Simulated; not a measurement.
# Au/1 ML Cr on Au(111), hcp site, 2 substrate layers: which magnetic order is lowest

Aim: find out whether Au/1 ML Cr on Au(111), hcp site, 2 substrate layers carries moments, and which collinear order costs least.

Main program and level: unnamed code; LDA; plane-wave spin-polarised DFT, collinear, PAW, relaxation of atoms; PAW set soft_1.

### Step 1. Starting point

The cell holds 4 atoms: 3 Au and 1 Cr. Cell: a = 2.878 Å, b = 2.878 Å, c = 20.654 Å, α = 90.0°, β = 90.0°, γ = 120.0°. pseudomorphic film on the measured substrate lattice, hard-sphere layer spacings, unrelaxed, 14 A of vacuum. Vacuum lies along c.

### Step 2. A first, coarse relaxation

The free atoms are relaxed at fixed cell.

input.yaml

```yaml
crystal:
  lattice:
    - [2.877925, 0.0, 0.0]
    - [-1.438962, 2.492356, 0.0]
    - [0.0, 0.0, 20.654204]
  atoms:
    - { symbol: Au, position: [0.0, 0.0, 0.338914] }
    - { symbol: Au, position: [0.666667, 0.333333, 0.452683] }
    - { symbol: Cr, position: [0.0, 0.0, 0.556885], spin: 2.5 }
    - { symbol: Au, position: [0.666667, 0.333333, 0.661086] }
magnetization:
  spin_polarized: true
kpoints:
  mp_grid: { grid: [12, 12, 1] }
hamiltonian:
  xc: lda
  pseudopotentials: { kind: paw, paw: { folder: soft_1 }, xc_functional: pbe }
scf:
  occupations: { method: fermi_dirac, width: 0.15 }
  lower_state_search: "off"
relax:
  adjacent_minimum: "off"
  f_tol: 0.05
  max_steps: 40
```

The run is started by

```bash
dft run input.yaml --threads 4 --pin off --max-ram 8192MiB --backend cpu --events-out ev --progress --plain --runs-dir out
```

Numbers of over 12 decimals in the logs are rounded to 6 here.

What it wrote:

```text
Warning: the atoms were moved onto the symmetric positions of the space group found under crystal.symmetry.tolerance 1.0e-5 (fractional; no operation is sought that the atoms, as they stand in a round, miss by more than twice it, and no atom is moved by as much as it), and the run uses the moved positions. Before a round's move an operation carried an atom to 1.44e-6 Å from where it should land, the largest such dist [...]
band count auto-derived: 46 (N_el = 71.0; filled up to band 36; 45 by the electrons, moments and atoms)
Engine: dft, x86_64-unknown-linux-gnu
Pseudopotentials: kind: paw
Pseudopotential: Au, paw, valence charge 19, recommended cutoff 420 eV (normal), soft_1/Au.paw
Pseudopotential: Cr, paw, valence charge 14, recommended cutoff 420 eV (normal), soft_1/Cr.paw
Functional definition: SPW92
  exchange = slater_x
  correlation = pw_c
Crystal: 4 atoms, lattice volume = 148.149 Å³
Basis set: ecut = 420 eV, 2901 PW (Γ)
Bands: 46, of which v1, the nominal top of the filled ones, is band 36 counted from 1 (35 counted from 0)
Symmetry: 6 space group operations
Space group: P3m1 (ITA 156), of the structure as read, at distance tolerance 5.3e-5 Å
Magnetic group: BNS 156.49 (UNI 1279), of the structure as read, at distance tolerance 5.3e-5 Å
k-points: 19 of 144 (time reversal used)
Non-local potential: Au, projectors of the file, l = 0: 3, l = 1: 2, l = 2: 2, l = 3: 1
Non-local potential: Cr, projectors of the file, l = 0: 3, l = 1: 2, l = 2: 3, l = 3: 1
PAW form: soft (Blöchl's): semilocal exchange-correlation on the pseudo side does not see the compensation charge
PAW frozen core: Au, regenerated for the run's functional, and the local potential with it (the file was generated under x = pbe(κ = 0.804, μ = 0.219515), c = pbe(β = 0.066725))
PAW frozen core: Cr, regenerated for the run's functional, and the local potential with it (the file was generated under x = pbe(κ = 0.804, μ = 0.219515), c = pbe(β = 0.066725))
PAW one-centre angular grid: Au, 590 points (default); XC on 64 Gauss nodes
PAW one-centre angular grid: Cr, 590 points (default); XC on 64 Gauss nodes
Initial density: superposition of atomic densities (neutral atoms: chi_scale 0, normalization atom)
Starting moments: Σ|m| = 2.5 μB on 1 of 4 sites
Initial wavefunctions: pseudopotential atomic-orbital guess
Functional: x = slater, c = lda
SCF iter   1: F=—  HF=-41922.617348 eV  |F-HF|=—  |Δ(HF+E_count)|=         —  Δρ=6.13e-2 (↑6.13e-2 ↓3.05e-2)  dr2=9.62e0  dr2_m=1.17e0  M=1.790 μB ∫|m|=1.852 μB  β_m=0.30  ethr=3.10e-3  ⟨swp⟩=9.2  Hψ=7936  notcnv=0  defer=12
preconditioner: auto → LDOS  [metal: Δε(μ)=0.087 eV  Ē_g=8.181 eV  σ=0.150 eV  W_gap=0.14  n_scr=14 (ndim 8)  ℏωp=19.1 eV  f_vac=0.517  D(μ)=3.80/eV (n_scr^D=14)]
spin=Collinear: LDOS preconditioning applied to the charge; magnetization (m = ρ↑ − ρ↓) channel mixes plain (no charge-response kernel on spin).
SCF iter   2: F=—  HF=-41920.519560 eV  |F-HF|=—  |Δ(HF+E_count)|=    2.10e0  Δρ=2.38e-2 (↑2.38e-2 ↓1.58e-2)  dr2=1.70e0  dr2_m=2.10e-1  M=2.090 μB ∫|m|=2.144 μB  β_m=0.30  ethr=3.10e-3  ⟨swp⟩=2.1  Hψ=3250  notcnv=0  defer=43
SCF iter   3: F=—  HF=-41920.101652 eV  |F-HF|=—  |Δ(HF+E_count)|=   4.18e-1  Δρ=8.16e-3 (↑6.12e-3 ↓8.16e-3)  dr2=1.50e-1  dr2_m=2.17e-2  M=2.281 μB ∫|m|=2.344 μB  β_m=1.00  ethr=2.39e-3  ⟨swp⟩=2.0  Hψ=2706  notcnv=0  defer=43
SCF iter   4: F=—  HF=-41920.101962 eV  |F-HF|=—  |Δ(HF+E_count)|=   3.09e-4  Δρ=2.93e-3 (↑2.93e-3 ↓2.85e-3)  dr2=7.46e-2  dr2_m=3.73e-4  M=2.306 μB ∫|m|=2.387 μB  β_m=1.00  ethr=2.11e-4  ⟨swp⟩=2.0  Hψ=3285  notcnv=0  defer=48
SCF iter   5: F=—  HF=-41920.099720 eV  |F-HF|=—  |Δ(HF+E_count)|=   2.24e-3  Δρ=2.70e-3 (↑1.71e-3 ↓2.70e-3)  dr2=4.58e-2  dr2_m=8.55e-4  M=2.340 μB ∫|m|=2.423 μB  β_m=1.00  ethr=1.05e-4  ⟨swp⟩=1.2  Hψ=1737  notcnv=0  defer=47
[...]
SCF iter  13: F=—  HF=-41920.102372 eV  |F-HF|=—  |Δ(HF+E_count)|=   1.82e-4  Δρ=3.73e-4 (↑3.73e-4 ↓2.55e-4)  dr2=7.93e-5  dr2_m=1.30e-4  M=2.561 μB ∫|m|=2.649 μB  β_m=0.51  ethr=4.39e-8  ⟨swp⟩=3.1  Hψ=3801  notcnv=0  defer=47
SCF iter  14: F=—  HF=-41920.102670 eV  |F-HF|=—  |Δ(HF+E_count)|=   2.97e-4  Δρ=8.45e-5 (↑8.45e-5 ↓5.72e-5)  dr2=1.54e-5  dr2_m=4.67e-6  M=2.630 μB ∫|m|=2.719 μB  β_m=0.68  ethr=4.39e-8  ⟨swp⟩=5.2  Hψ=5751  notcnv=0
iter 15 did not close the SCF: its close was put off for the exchange–correlation potential of the local minority spin (scf_convergence_deferred on its scf_iter line)
SCF iter  15: F=-41920.102678 eV  HF=-41920.102681 eV  |F-HF|=2.73e-6  |Δ(HF+E_count)|=   1.09e-5  Δρ=4.85e-5 (↑4.85e-5 ↓3.25e-5)  dr2=5.05e-6  dr2_m=1.52e-6  M=2.636 μB ∫|m|=2.725 μB  β_m=0.68  ethr=2.18e-8  ⟨swp⟩=1.9  Hψ=5066  notcnv=0
iter 16 did not close the SCF: its close was put off for an unfilled level that stood over its bar (scf_convergence_deferred on its scf_iter line)
SCF iter  16: F=-41920.102683 eV  HF=-41920.102683 eV  |F-HF|=2.03e-7  |Δ(HF+E_count)|=   2.42e-6  Δρ=7.76e-6 (↑7.76e-6 ↓6.78e-6)  dr2=3.02e-7  dr2_m=2.69e-8  M=2.642 μB ∫|m|=2.730 μB  β_m=0.63  ethr=7.11e-9  ⟨swp⟩=1.4  Hψ=4953  notcnv=0
iter 17 did not close the SCF: its close was put off for an unfilled level that stood over its bar (scf_convergence_deferred on its scf_iter line)
SCF iter  17: F=-41920.102683 eV  HF=-41920.102683 eV  |F-HF|=3.63e-8  |Δ(HF+E_count)|=   4.06e-8  Δρ=3.36e-6 (↑3.36e-6 ↓2.88e-6)  dr2=5.27e-8  dr2_m=9.08e-9  M=2.642 μB ∫|m|=2.731 μB  β_m=0.64  ethr=4.25e-10  ⟨swp⟩=1.0  Hψ=4443  notcnv=0
SCF iter  18: F=-41920.102683 eV  HF=-41920.102683 eV  |F-HF|=2.26e-8  |Δ(HF+E_count)|=   1.09e-8  Δρ=2.72e-6 (↑2.72e-6 ↓1.58e-6)  dr2=2.79e-8  dr2_m=2.36e-9  M=2.643 μB ∫|m|=2.731 μB  ethr=7.43e-11  ⟨swp⟩=1.0  Hψ=4502  notcnv=0
SCF 1 converged in 18 iterations: F = -41920.102683 eV  dr2 = 2.79e-8
[...]
relax step   1: F+E_penalty+E_count = -41920.10268332 eV  Δ(F+E_penalty+E_count) = +0.000e0 eV  max|allowed force component| = 5.096e-1 eV/Å  Δτ_max = 0.0000 Å  (18 SCF iters, dr2 threshold 6.25e-5 eV, accepted)
[...]
relax step   2: F+E_penalty+E_count = -41920.14434485 eV  Δ(F+E_penalty+E_count) = -4.166e-2 eV  max|allowed force component| = 1.626e-1 eV/Å  Δτ_max = 0.1092 Å  (9 SCF iters, dr2 threshold 1.62e-5 eV, accepted)
[...]
relax step   3: F+E_penalty+E_count = -41920.14676843 eV  Δ(F+E_penalty+E_count) = -2.424e-3 eV  max|allowed force component| = 3.123e-2 eV/Å  Δτ_max = 0.0315 Å  (9 SCF iters, accepted)
SCF converged after 9 iterations
Magnetization: 2.0792 μB (36.5396 up, 34.4604 down)
Absolute magnetization: 2.1546 μB (∫|ρ↑−ρ↓|, with the PAW one-centre terms)
Spin contamination: 0.0793 ħ² per cell (⟨S²⟩ above its minimum at these occupations)
Per-site moments (μB) at R_I (Å): [(-0.00484427, 1.187144), (0.029673, 1.090895), (1.804232, 1.088776), (0.054067, 1.088776)]
Free energy (F): -41920.146768 eV
Harris-Foulkes:  -41920.146768 eV  (|F-HF|=5.48e-9)
Internal energy: -41919.852182 eV  (E = F + TS)
E sigma→0 (E₀):  -41919.999475 eV
Entropy (-TS):   -0.294587 eV (-73.647 meV/atom)
Fermi energy:    5.560474 eV
--- Per-component energies (eV) ---
  E_band       = -1816.807672
  E_kinetic    = 2034.762166
  E_local      = -80391.069828  (includes V_loc(G=0)·N_el)
  E_nonlocal   = 364.297157
  E_hartree    = 39291.025216
  E_xc         = -755.441479
  E_vxc        = -928.355271  (∫ρ·V_xc dr)
  E_paw        = -29509.092719  (= ΣΔE_a)
  E_vpaw       = -1478.508357  (= ΣTr[D̂ρ^β])
  E_aug_tail   = 0.005330  (compensation charges beyond the density's cutoff)
  E_ewald      = 27043.728613
  E_core_change = 1.933363  (= ΣΔE_core)
  E_smearing   = -0.294587  (= −TS)
  E_closure    = -0.000000  (closes the sum)
  Σ components = -41920.146768   (vs F -41920.146768, Δ=0.00e0)
--- Forces (eV/Å), atoms counted from 1 ---
  atom   1  Au    -0.00000000    -0.00000000    -0.03117464
  atom   2  Au     0.00000000    -0.00000000     0.02057478
  atom   3  Cr    -0.00000000    -0.00000000     0.00628173
  atom   4  Au     0.00000000    -0.00000000     0.00452562
  max |Σ_I F_I| component: 2.07e-4 eV/Å
--- Relaxed structure (3 steps of the walk, 3 accepted, 0 SCFs on fresh bases) ---
  F+E_penalty+E_count = -41920.14676843 eV   max|allowed force component| = 3.123e-2 eV/Å
  atoms:
    - { symbol: Au, position: [-2.5491069425264205e-17, 1.850372598777401e-17, 0.341756] }
    - { symbol: Au, position: [0.666667, 0.333333, 0.456430] }
    - { symbol: Cr, position: [-2.842573709294259e-17, 1.8503725874472173e-17, 0.556044] }
    - { symbol: Au, position: [0.666667, 0.333333, 0.655338] }
```

Run time: 13 s. Hardware: 4 threads of AMD EPYC 9R14 (Zen 4), shared host; peak memory 0.58 GiB; 48 s of CPU time.

The steps of the relaxation:

```csv
step,energy less that of the first step (eV),largest force component (eV/Å)
1,0.0000,0.5096
2,-0.0417,0.1626
3,-0.0441,0.0312
```

Forces are held to the 6 operations that the run works with; a distortion that breaks them can't arise in this run.

The atoms that moved most (Å):

```csv
atom,dx,dy,dz,length
Au4,0.000,0.000,-0.119,0.119
Au2,0.000,0.000,0.077,0.077
Au1,0.000,0.000,0.059,0.059
Cr3,0.000,0.000,-0.017,0.017
```

Final coordinates:

```cif
data_structure
_symmetry_space_group_name_H-M 'P 1'
_symmetry_Int_Tables_number 1
_cell_length_a 2.8779
_cell_length_b 2.8779
_cell_length_c 20.6542
_cell_angle_alpha 90.000
_cell_angle_beta 90.000
_cell_angle_gamma 120.000
_cell_volume 148.15
loop_
_atom_site_label
_atom_site_type_symbol
_atom_site_fract_x
_atom_site_fract_y
_atom_site_fract_z
_atom_site_occupancy
Au1 Au 0.00000 0.00000 0.34176 1
Au2 Au 0.66667 0.33333 0.45643 1
Cr3 Cr 0.00000 0.00000 0.55604 1
Au4 Au 0.66667 0.33333 0.65534 1
```

The relaxation ends 11 meV an atom lower, with a largest force component of 0.031 eV/Å.

### Step 3. Relaxation

The relaxation goes on from the geometry reached so far.

input.yaml, the sections that differ from step 2:

```yaml
crystal:
  lattice:
    - [2.87792491, -2.9e-07, 0.0]
    - [-1.4389622, 2.49235622, 0.0]
    - [0.0, 0.0, 20.654204]
  atoms:
    - { symbol: Au, position: [0.0, 0.0, 0.34175607] }
    - { symbol: Au, position: [0.66666667, 0.33333333, 0.45643035] }
    - { symbol: Cr, position: [0.0, 0.0, 0.55604391], spin: 2.5 }
    - { symbol: Au, position: [0.66666667, 0.33333333, 0.65533767] }
kpoints:
  mp_grid: { grid: [18, 18, 1] }
relax:
  adjacent_minimum: "off"
  f_tol: 0.01
  max_steps: 60
# magnetization, hamiltonian, scf: as in step 2
```

What it wrote:

```text
[...]
Crystal: 4 atoms, lattice volume = 148.149 Å³
Basis set: ecut = 420 eV, 2901 PW (Γ)
Bands: 46, of which v1, the nominal top of the filled ones, is band 36 counted from 1 (35 counted from 0)
Symmetry: 6 space group operations
[...]
k-points: 37 of 324 (time reversal used)
[...]
Starting moments: Σ|m| = 2.5 μB on 1 of 4 sites
[...]
SCF iter   1: F=—  HF=-41922.706159 eV  |F-HF|=—  |Δ(HF+E_count)|=         —  Δρ=6.08e-2 (↑6.08e-2 ↓3.17e-2)  dr2=9.68e0  dr2_m=1.24e0  M=1.732 μB ∫|m|=1.797 μB  β_m=0.30  ethr=3.10e-3  ⟨swp⟩=9.5  Hψ=15930  notcnv=0  defer=26
[...]
SCF iter  17: F=-41920.143022 eV  HF=-41920.143022 eV  |F-HF|=1.96e-9  |Δ(HF+E_count)|=   9.69e-9  Δρ=1.14e-6 (↑1.14e-6 ↓8.90e-7)  dr2=3.25e-9  dr2_m=7.55e-10  M=2.111 μB ∫|m|=2.175 μB  ethr=3.87e-11  ⟨swp⟩=1.0  Hψ=9159  notcnv=0
SCF 1 converged in 17 iterations: F = -41920.143022 eV  dr2 = 3.25e-9
[...]
relax step   1: F+E_penalty+E_count = -41920.14302168 eV  Δ(F+E_penalty+E_count) = +0.000e0 eV  max|allowed force component| = 1.893e-2 eV/Å  Δτ_max = 0.0000 Å  (17 SCF iters, dr2 threshold 2.50e-6 eV, accepted)
[...]
relax step   2: F+E_penalty+E_count = -41920.14302509 eV  Δ(F+E_penalty+E_count) = -3.410e-6 eV  max|allowed force component| = 2.368e-2 eV/Å  Δτ_max = 0.0100 Å  (9 SCF iters, accepted)
[...]
relax step   3: F+E_penalty+E_count = -41920.14309876 eV  Δ(F+E_penalty+E_count) = -7.367e-5 eV  max|allowed force component| = 8.830e-4 eV/Å  Δτ_max = 0.0045 Å  (7 SCF iters, accepted)
SCF converged after 7 iterations
Magnetization: 2.1260 μB (36.5630 up, 34.4370 down)
Absolute magnetization: 2.1925 μB (∫|ρ↑−ρ↓|, with the PAW one-centre terms)
[...]
Per-site moments (μB) at R_I (Å): [(-0.00320069, 1.187144), (0.032975, 1.091807), (1.833692, 1.089310), (0.057667, 1.089310)]
Free energy (F): -41920.143099 eV
[...]
Internal energy: -41919.842265 eV  (E = F + TS)
E sigma→0 (E₀):  -41919.992682 eV
Entropy (-TS):   -0.300834 eV (-75.208 meV/atom)
Fermi energy:    5.554721 eV
[...]
--- Forces (eV/Å), atoms counted from 1 ---
  atom   1  Au    -0.00000000    -0.00000000    -0.00004662
  atom   2  Au     0.00000000    -0.00000000    -0.00029310
  atom   3  Cr     0.00000000    -0.00000000    -0.00052809
  atom   4  Au     0.00000000    -0.00000000     0.00088813
  max |Σ_I F_I| component: 2.03e-5 eV/Å
--- Relaxed structure (3 steps of the walk, 3 accepted, 0 SCFs on fresh bases) ---
  F+E_penalty+E_count = -41920.14309876 eV   max|allowed force component| = 8.830e-4 eV/Å
  atoms:
    - { symbol: Au, position: [-9.182119501094613e-18, -1.8503717016331014e-17, 0.341493] }
    - { symbol: Au, position: [0.666667, 0.333333, 0.456399] }
    - { symbol: Cr, position: [-9.280147004697518e-18, -1.850371700483746e-17, 0.556150] }
    - { symbol: Au, position: [0.666667, 0.333333, 0.655525] }
```

Elapsed: 24 s, on 4 threads; peak memory 0.71 GiB; 90 s of CPU time.

Step by step:

```csv
step,energy less that of the first step (eV),largest force component (eV/Å)
1,0.0000,0.0189
2,0.0000,0.0237
3,-0.0001,0.0009
```

Forces are held to the 6 operations that the run works with; a distortion that breaks them can't arise in this run.

Final coordinates:

```xyz
4
Lattice="2.8779 0.0000 0.0000 -1.4390 2.4924 0.0000 0.0000 0.0000 20.6542" Properties=species:S:1:pos:R:3
Au    0.0000    0.0000    7.0533
Au    1.4390    0.8308    9.4266
Cr    0.0000    0.0000   11.4868
Au    1.4390    0.8308   13.5393
```

[end of part 1 of 2]

[Logs and program files are shortened in this print: banners, set-up blocks, solver, clock and traceback lines can be left out without a mark of their own.]

[Logs are printed without paths, hosts, clocks, repeated set-up lines and the standing remarks that a program may print on its own settings, such as how far it seeks lower states.]

[Hosts, paths, dates, database ids (printed as entryN), source tags and the programs' standing remarks are cut or masked in the printed files.]

[Where a cell is said to come from a database of computed structures, the database is the Materials Project.]
